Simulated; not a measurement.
# Calculated records

Mg2B4Ru: relaxing a made-up structure. Symmetry: Immm, No. 71, orthorhombic system. The conventional cell has a = 3.035 Å, b = 3.373 Å, c = 14.088 Å, α = 90.00°, β = 90.00°, γ = 90.00°. Ru has 12 B at 2.37 to 2.44 Å nearest. Nearest to Mg lie 7 B at 2.38 to 2.82 Å. Nearest to B lie 3 B at 1.71 to 1.77 Å and 2 Mg at 2.38 Å and 4 Ru at 2.44 Å. Nearest to B lie 2 B at 1.71 Å and 2 Ru at 2.37 Å and 5 Mg at 2.44 to 2.82 Å. Farther neighbours are not listed. The calculation used DFT, r2SCAN, plane-wave PAW, files of the set soft_1, scalar-relativistic, no spin, cell and ions relaxed at zero pressure; PAW set soft_1, with cutoff 500 eV, 11×11×11 k-mesh, Fermi-Dirac occupations, smearing width 0.05 eV, PAW set soft 1. The space group, relaxed is Immm and the conventional cell is a = 3.035, b = 3.373, c = 14.088 Å; α = 90.0°, β = 90.0°, γ = 90.0°. The volume per atom is 10.30 Å³ (guess 10.52). It took 1 run, 1.7 min in all on 4 threads of Arm Neoverse V1, shared host (the runs of this entry). Mg2B4Ru relaxes to Immm with a = 3.035, b = 3.373 and c = 14.088 Å. The guessed volume was 2 % too large. The runs have no spin, and magnetism wasn't tested.

[Hosts, paths, dates, database ids (printed as entryN), source tags and the programs' standing remarks are cut or masked in the printed files.]
